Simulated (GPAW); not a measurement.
## N K-edge XANES of wurtzite (GaN)₁₋ₓ(InN)ₓ at x = 0.75

Aim: the N K edge in wurtzite (GaN)₁₋ₓ(InN)ₓ at x = 0.75, one member of a composition series.

Method: X-ray absorption from dipole matrix elements to empty bands, plane-wave PAW PBE, in GPAW 26.7.0.

### Step 1. Set-up

The cell holds 16 atoms: 6 In, 8 N and 2 Ga. Its edges and angles: a = 6.912 Å, b = 5.986 Å, c = 5.574 Å, α = 90.0°, β = 90.0°, γ = 90.0°. 16-atom wurtzite cell, 6 of 8 Ga sites taken by In at random, lattice constants typed for the ends and interpolated (Vegard).

Structure file:

```xyz
16
Lattice="6.9120 0.0000 0.0000 0.0000 5.9860 0.0000 0.0000 0.0000 5.5735" Properties=species:S:1:pos:R:3 pbc="T T T"
In    0.0091    5.9709    5.5672
N     0.0049    1.9980    0.6851
In    0.0033    2.0052    2.7859
N     0.0023    0.0170    3.4503
In    1.7452    3.0016    5.5613
N     1.7160    4.9772    0.6712
In    1.7446    5.0039    2.7831
N     1.7273    2.9766    3.4658
Ga    3.4867    5.9753    5.5681
N     3.4751    1.9771    0.6736
In    3.4698    1.9845    2.7819
N     3.4502    0.0056    3.4716
Ga    5.1908    3.0076    5.5726
N     5.1842    5.0021    0.6686
In    5.1695    4.9942    2.7722
N     5.1861    2.9698    3.4594
```

### Step 2. Relaxation

Bond lengths around the absorber set the edge shape, so the atoms are relaxed before any spectrum.

The input, relax.py:

```python
import numpy as np
from ase import Atoms
from ase.parallel import parprint, paropen
from gpaw import GPAW, PW, FermiDirac, Mixer, MixerDif, setup_paths
from ase.optimize import BFGS

atoms = Atoms('InNInNInNInNGaNInNGaNInN',
    cell=[[6.912, 0, 0],
     [0, 5.985968, 0],
     [0, 0, 5.5735]],
    scaled_positions=[[0.001318, 0.99749, 0.998863],
     [0.000708, 0.333778, 0.122926],
     [0.000479, 0.33498, 0.49985],
     [0.00033, 0.002843, 0.619048],
     [0.252494, 0.501432, 0.997805],
     [0.248261, 0.831475, 0.120429],
     [0.252401, 0.83594, 0.499345],
     [0.249894, 0.497264, 0.621827],
     [0.504441, 0.998216, 0.999025],
     [0.502763, 0.330296, 0.120865],
     [0.502002, 0.331532, 0.499124],
     [0.499154, 0.000942, 0.622885],
     [0.750986, 0.502435, 0.999847],
     [0.750033, 0.835631, 0.119961],
     [0.747906, 0.83431, 0.497393],
     [0.750308, 0.496135, 0.620693]],
    pbc=True)
atoms.calc = GPAW(legacy_gpaw=True, mode=PW(500, force_complex_dtype=True), xc='PBE', setups={},
    kpts={'size': (3, 3, 3), 'gamma': True}, occupations=FermiDirac(0.08),
    charge=0, mixer=Mixer(0.1, 5, 50), maxiter=150,
    convergence={'density': 0.0001, 'eigenstates': 1e-6}, txt='relax.txt')
steps = []
opt = BFGS(atoms, logfile='-')
opt.attach(lambda: steps.append([atoms.get_potential_energy(), float(np.linalg.norm(atoms.get_forces(), axis=1).max())]))
done = opt.run(fmax=0.05, steps=30)
out = dict(done=bool(done), steps=steps, frac=atoms.get_scaled_positions().tolist())
import json
with paropen('out.json', 'w') as f:
    json.dump(out, f)
```

Launch:

```console
$ OMP_NUM_THREADS=1 mpirun -n 4 gpaw python relax.py
```

Numbers of over 12 decimals in the logs are rounded to 6 here.

The program printed:

```text
Input parameters:
  convergence: {density: 0.0001,
                eigenstates: 1e-06}
  kpts: {gamma: True,
         size: (3, 3, 3)}
  maxiter: 150
  mixer: {backend: pulay,
          beta: 0.1,
          method: separate,
          nmaxold: 5,
          weight: 50}
  mode: {ecut: 500.0,
         force_complex_dtype: True,
         name: pw}
  occupations: {fixmagmom: False,
                name: fermi-dirac,
[...]
Forces in eV/Ang:
[...]
14 In    0.01746   -0.01820    0.01255
 15 N    -0.02364    0.00033   -0.00506
Step     Time          Energy          fmax
BFGS:    0 02:08:36      -84.181315        2.242459
BFGS:    1 02:08:56      -84.527884        1.809735
BFGS:    2 02:09:19      -85.066786        0.693357
BFGS:    3 02:09:36      -85.101234        0.434385
[...]
BFGS:   10 02:11:03      -85.151275        0.066180
BFGS:   11 02:11:13      -85.151302        0.041094
[key lines of the parts left out:]
Converged after 5 iterations.
Dipole moment: (9.951128, 5.755277, -7.275598) |e|*Ang
Free energy:    -85.151302
Fermi level: 6.71849
```

The job ended after 3.3 min (4 MPI ranks of Intel Xeon Platinum 8488C (Sapphire Rapids), shared host; peak memory 0.35 GiB).

In 11 steps the energy fell by 970 meV (energies extrapolated to zero smearing) and the largest force to 0.041 eV/Å. Atom 6 (N; the text counts from 1, the script from 0) is among those that moved most, by 0.17 Å.

### Step 3. The field without a hole

A plain self-consistent run shows whether there is a gap, which decides the set-up of the core-hole run.

The input, scf.py:

```python
import numpy as np
from ase import Atoms
from ase.parallel import parprint, paropen
from gpaw import GPAW, PW, FermiDirac, Mixer, MixerDif, setup_paths
from gpaw.test import gen
setup_paths.insert(0, '.')
gen('N', name='nch1s', xcname='PBE', corehole=(1, 0, 0), write_xml=True)
from gpaw.mpi import world
world.barrier()

atoms = Atoms('InNInNInNInNGaNInNGaNInN',
    cell=[[6.912, 0, 0],
     [0, 5.985968, 0],
     [0, 0, 5.5735]],
    scaled_positions=[[0.9952365, 0.9998603, 0.0007112],
     [0.9859036, 0.3478953, 0.111864],
     [0.9954887, 0.3379659, 0.499376],
     [0.9985955, 0.9994299, 0.6146211],
     [0.2573066, 0.4995446, 0.0009781],
     [0.2664911, 0.8476198, 0.1120749],
     [0.2555817, 0.8377376, 0.4994957],
     [0.2525737, 0.4990652, 0.6150377],
     [0.506315, 0.9990454, 0.9986811],
     [0.5178254, 0.3184912, 0.1094678],
     [0.506234, 0.3288149, 0.498847],
     [0.5020579, 0.0009185, 0.6450457],
     [0.7458679, 0.4994198, 0.9984589],
     [0.7348753, 0.8186869, 0.1093146],
     [0.7449256, 0.8291773, 0.4986399],
     [0.7489234, 0.5011001, 0.6450546]],
    pbc=True)
atoms.calc = calc = GPAW(legacy_gpaw=True, mode=PW(500, force_complex_dtype=True), xc='PBE', setups={1: 'nch1s'},
    kpts={'size': (3, 4, 4), 'gamma': True}, occupations=FermiDirac(0.05),
    charge=0, mixer=Mixer(0.1, 5, 50), maxiter=150,
    convergence={'density': 0.0001, 'eigenstates': 1e-6}, txt='scf.txt')
energy = atoms.get_potential_energy() + calc.get_reference_energy()
ef = calc.get_fermi_level()
out = dict(energy=energy, fermi=ef, forces=atoms.get_forces().tolist())
parprint(f'all-electron energy {energy:.4f} eV, Fermi level {ef:.4f} eV')
ev = np.array([[calc.get_eigenvalues(k, s) for k in range(len(calc.get_ibz_k_points()))] for s in range(calc.get_number_of_spins())])
out['homo'], out['lumo'], out['counts'] = ev[ev < ef].max(), ev[ev > ef].min(), sorted(set((ev < ef).sum((0, 2)).tolist()))
out['filled'] = (ev[:, 0] < ef).sum(1).tolist()
import json
with paropen('out.json', 'w') as f:
    json.dump(out, f)
```

Launch:

```console
$ OMP_NUM_THREADS=1 mpirun -n 4 gpaw python scf.py
```

The program printed:

```text
Input parameters:
  convergence: {density: 0.0001,
                eigenstates: 1e-06}
  kpts: {gamma: True,
         size: (3, 4, 4)}
  maxiter: 150
  mixer: {backend: pulay,
          beta: 0.1,
          method: separate,
          nmaxold: 5,
          weight: 50}
  mode: {ecut: 500.0,
         force_complex_dtype: True,
         name: pw}
  occupations: {fixmagmom: False,
                name: fermi-dirac,
                width: 0.05}
  setups: {1: nch1s}
  xc: PBE

Initialize ...

[... PAW data sets ...]

Reference energy: -1077475.633146  # eV

Spin-paired calculation

[... convergence settings ...]
Symmetries present (total): 1
  [... symmetry matrices ...]

48 k-points: 3 x 4 x 4 Monkhorst-Pack grid + [0.000000,1/8,1/8]
26 k-points in the irreducible part of the Brillouin zone
       k-points in crystal coordinates                weights
   0:     0.00000000    0.00000000    0.00000000          1/48
   1:     0.00000000    0.00000000    0.25000000          2/48
   2:     0.00000000    0.00000000    0.50000000          1/48
   3:     0.00000000    0.25000000   -0.25000000          2/48
   4:     0.00000000    0.25000000    0.00000000          2/48
   5:     0.00000000    0.25000000    0.25000000          2/48
   6:     0.00000000    0.25000000    0.50000000          2/48
   7:     0.00000000    0.50000000    0.00000000          1/48
   8:     0.00000000    0.50000000    0.25000000          2/48
   9:     0.00000000    0.50000000    0.50000000          1/48
          ...
  25:     0.33333333    0.50000000    0.50000000          2/48

Wave functions: Plane wave expansion
  Cutoff energy: 500.000 eV
  Number of coefficients (min, max): 5831, 5888
  Pulay-stress correction: 0.000000 eV/Ang^3 (de/decut=0.000000)
  Using FFTW library
  Wavefunction extrapolation:
    Improved wavefunction reuse through dual PAW basis

Occupation numbers: Fermi-Dirac:
  width: 0.0500  # eV

Eigensolver
   Davidson(niter=2)

Densities:
  Coarse grid: 36*32*30 grid
  Fine grid: 72*64*60 grid
  Total Charge: 0.000000

Density mixing:
  Method: separate
  Backend: pulay
  Linear mixing parameter: 0.1
  old densities: 5
  Width of damping distribution: 1.1
  Damping of long wavelength oscillations: 50

[... Hamiltonian set-up ...]
Number of atoms: 16
Number of atomic orbitals: 94
Number of bands in calculation: 79
Number of valence electrons: 124
Bands to converge: occupied

... initialized

Initializing position-dependent things.

Density initialized from atomic densities
Creating initial wave functions:
  79 bands from LCAO basis set

     .--------Ga------.
    /|                |
   / |          Ga    |
  /  |                N
 *   |   In     NIn   |
 |   | N              |
 |   |    NIn      In |
 |   .---N-------N----In
 |  /                /
 | /   In  N       N/
 |/                /
 *----------------*

Atomic positions and initial magnetic moments

Positions:
   0 In     6.879075    5.985132    0.003964    ( 0.0000,  0.0000,  0.0000)
   1 N      6.814566    2.082490    0.623474    ( 0.0000,  0.0000,  0.0000)
   2 In     6.880818    2.023053    2.783272    ( 0.0000,  0.0000,  0.0000)
   3 N      6.902292    5.982555    3.425591    ( 0.0000,  0.0000,  0.0000)
   4 In     1.778503    2.990258    0.005451    ( 0.0000,  0.0000,  0.0000)
   5 N      1.841986    5.073825    0.624649    ( 0.0000,  0.0000,  0.0000)
   6 In     1.766581    5.014670    2.783939    ( 0.0000,  0.0000,  0.0000)
[...]
13 N      5.079458    4.900634    0.609265    ( 0.0000,  0.0000,  0.0000)
  14 In     5.148926    4.963429    2.779169    ( 0.0000,  0.0000,  0.0000)
  15 N      5.176559    2.999569    3.595212    ( 0.0000,  0.0000,  0.0000)

Unit cell:
           periodic     x           y           z      points  spacing
  1. axis:    yes    6.912000    0.000000    0.000000    36     0.1920
  2. axis:    yes    0.000000    5.985968    0.000000    32     0.1871
  3. axis:    yes    0.000000    0.000000    5.573500    30     0.1858

  Lengths:   6.912000   5.985968   5.573500
  Angles:   90.000000  90.000000  90.000000

Effective grid spacing dv^(1/3) = 0.1883

iter:   1   -99.647542
iter:   2   -91.963385   -1.03  -0.83
iter:   3   -85.333195   -0.62  -0.95
iter:   4   -85.256438   -1.68  -1.37
iter:   5   -85.173643   -2.70  -1.71
iter:   6   -85.166964   -3.65  -2.52
iter:   7   -85.166820c  -4.02  -2.67
iter:   8   -85.167431c  -4.84  -2.87
iter:   9   -85.167517c  -4.65  -3.09
iter:  10   -85.167424c  -5.23  -3.24
iter:  11   -85.167412c  -5.84  -3.34
iter:  12   -85.167393c  -6.71c -3.53
iter:  13   -85.167387c  -6.63c -3.85
iter:  14   -85.167380c  -6.34c -4.04c

Converged after 14 iterations.

Dipole moment: (9.952637, 5.754904, -7.278247) |e|*Ang

Energy contributions relative to reference atoms: (reference = -1077475.633146)

Kinetic:       +204.486317
Potential:     -176.981197
External:        +0.000000
XC:            -112.732717
Entropy (-ST):   -0.005696
Local:           +0.063065
SIC:             +0.000000
--------------------------
Free energy:    -85.170228
Extrapolated:   -85.167380

Showing only first 2 kpts
 Kpt  Band  Eigenvalues  Occupancy
  0    60      6.61044    1.59013
  0    61      6.61569    1.55486
  0    62      6.65034    1.27187
  0    63      9.57088    0.00000

  1    60      6.48769    1.95670
  1    61      6.48907    1.95552
  1    62      8.09683    0.00000
  1    63      9.59009    0.00000

Fermi level: 6.67823

No gap
No difference between direct/indirect transitions

Forces in eV/Ang:
  0 In   -0.01498    0.01086   -0.02824
  1 N     0.02070    0.00799   -0.01602
  2 In    0.01702    0.01652   -0.00176
  3 N    -0.01966   -0.00797   -0.00381
  4 In    0.00933    0.01633   -0.03006
  5 N    -0.02731    0.01220   -0.02021
  6 In   -0.01510    0.00278    0.00198
[...]
13 N    -0.00345   -0.00127    0.01850
 14 In    0.01845   -0.02176    0.01653
 15 N    -0.02142    0.00076    0.00122
Scalar-relativistic atomic PBE calculation for N (Nitrogen, Z=7)
Core hole in 1s state (1s occupation: 2.0)
300 radial gridpoints.
|------------------------------------------------|
|------------------------------------------------|
[... the atom generator's iteration count ...]

Energy contributions:
-------------------------
Kinetic:      +54.339986
XC:            -6.566540
Potential:   -102.225710
-------------------------
Total:        -54.452265

state      eigenvalue         ekin         rmax
-----------------------------------------------
1s^2.0 :   -14.137683    22.057244        0.148
2s^2.0 :    -0.682897     2.376541        1.013
2p^3.0 :    -0.260504     1.824138        0.974
-----------------------------------------------
(units: Bohr and Hartree)

Generating PAW setup
Kinetic energy of the core from tauc = 44.141722
Cutoffs:
rc(s)=1.140
rc(p)=1.000
rc(d)=1.090
rc(vbar)=1.120
rc(comp)=1.090
rc(nct)=1.140

Kinetic energy of the core states: 44.114489
Charge: 0.0
Core electrons: 2.0
Valence electrons: 5.0
Pseudo-core charge: 0.012446
Shape function alpha=8.417
Pseudo-electron charge 5.019651
state    eigenvalue         norm
--------------------------------
2s(2) :    -0.682897     1.073459
*s    :     0.317103
2p(3) :    -0.260504     0.953429
*p    :     0.739496
*d    :     0.000000
--------------------------------

Diagonalizing with gridspacing h=0.050

state   all-electron     PAW
-------------------------------
2s:      -0.682897    -0.683965
2p:      -0.260504    -0.262602
*d:                    0.047814
*f:                    0.075943
-------------------------------
all-electron energy -1077560.8005 eV, Fermi level 6.6782 eV
```

It took 58 s on 4 MPI ranks; peak memory 0.37 GiB.

The mesh shows no gap, so the system is treated as a metal and the core electron is put at the Fermi level (neutral cell).

### Step 4. Reference energy of the cell

The photon energy needs a difference of total energies, so the cell and mesh of the coming hole run are first run without a hole.

scf.py, as its differences from that of step 3:

```diff
@@ -32,3 +32,3 @@
 atoms.calc = calc = GPAW(legacy_gpaw=True, mode=PW(500, force_complex_dtype=True), xc='PBE', setups={1: 'nch1s'},
-    kpts={'size': (3, 4, 4), 'gamma': True}, occupations=FermiDirac(0.05),
+    kpts={'size': (3, 3, 3), 'gamma': True}, occupations=FermiDirac(0.1),
     charge=0, mixer=Mixer(0.1, 5, 50), maxiter=150,
```

The program printed:

```text
Input parameters:
  convergence: {density: 0.0001,
                eigenstates: 1e-06}
  kpts: {gamma: True,
         size: (3, 3, 3)}
  maxiter: 150
  mixer: {backend: pulay,
          beta: 0.1,
          method: separate,
          nmaxold: 5,
          weight: 50}
  mode: {ecut: 500.0,
         force_complex_dtype: True,
         name: pw}
  occupations: {fixmagmom: False,
                name: fermi-dirac,
[...]
2s(2) :    -0.682897     1.073459
*s    :     0.317103
2p(3) :    -0.260504     0.953429
*p    :     0.739496
*d    :     0.000000
--------------------------------

Diagonalizing with gridspacing h=0.050

state   all-electron     PAW
-------------------------------
2s:      -0.682897    -0.683965
2p:      -0.260504    -0.262602
*d:                    0.047814
*f:                    0.075943
-------------------------------
all-electron energy -1077560.7766 eV, Fermi level 6.7622 eV
[key lines of the parts left out:]
Converged after 14 iterations.
Dipole moment: (9.952451, 5.755829, -7.275864) |e|*Ang
Free energy:    -85.155901
Fermi level: 6.76224
```

The job ended after 36 s (4 MPI ranks; peak memory 0.33 GiB; 2.4 min of CPU time).

Reference energy: -1077560.777 eV with the cores included.

(Continued in part 2 of 3.)

[Banner, clock and machine lines of the logs are left out without a mark of their own.]

[Logs are printed without paths, hosts, clocks, repeated set-up lines and the standing remarks that a program may print on its own settings, such as how far it seeks lower states.]

[Hosts, paths, dates, database ids (printed as entryN), source tags and the programs' standing remarks are cut or masked in the printed files.]

[Lists of maxima count a maximum above −3 eV only where it reaches 4 % of the highest in the window and stands out from its surroundings by 2 % of it (1.5 % where it reaches 55 %); shoulders and weaker maxima are passed over, and of the rest the first, up to two pre-edge ones and the few strongest are named.]
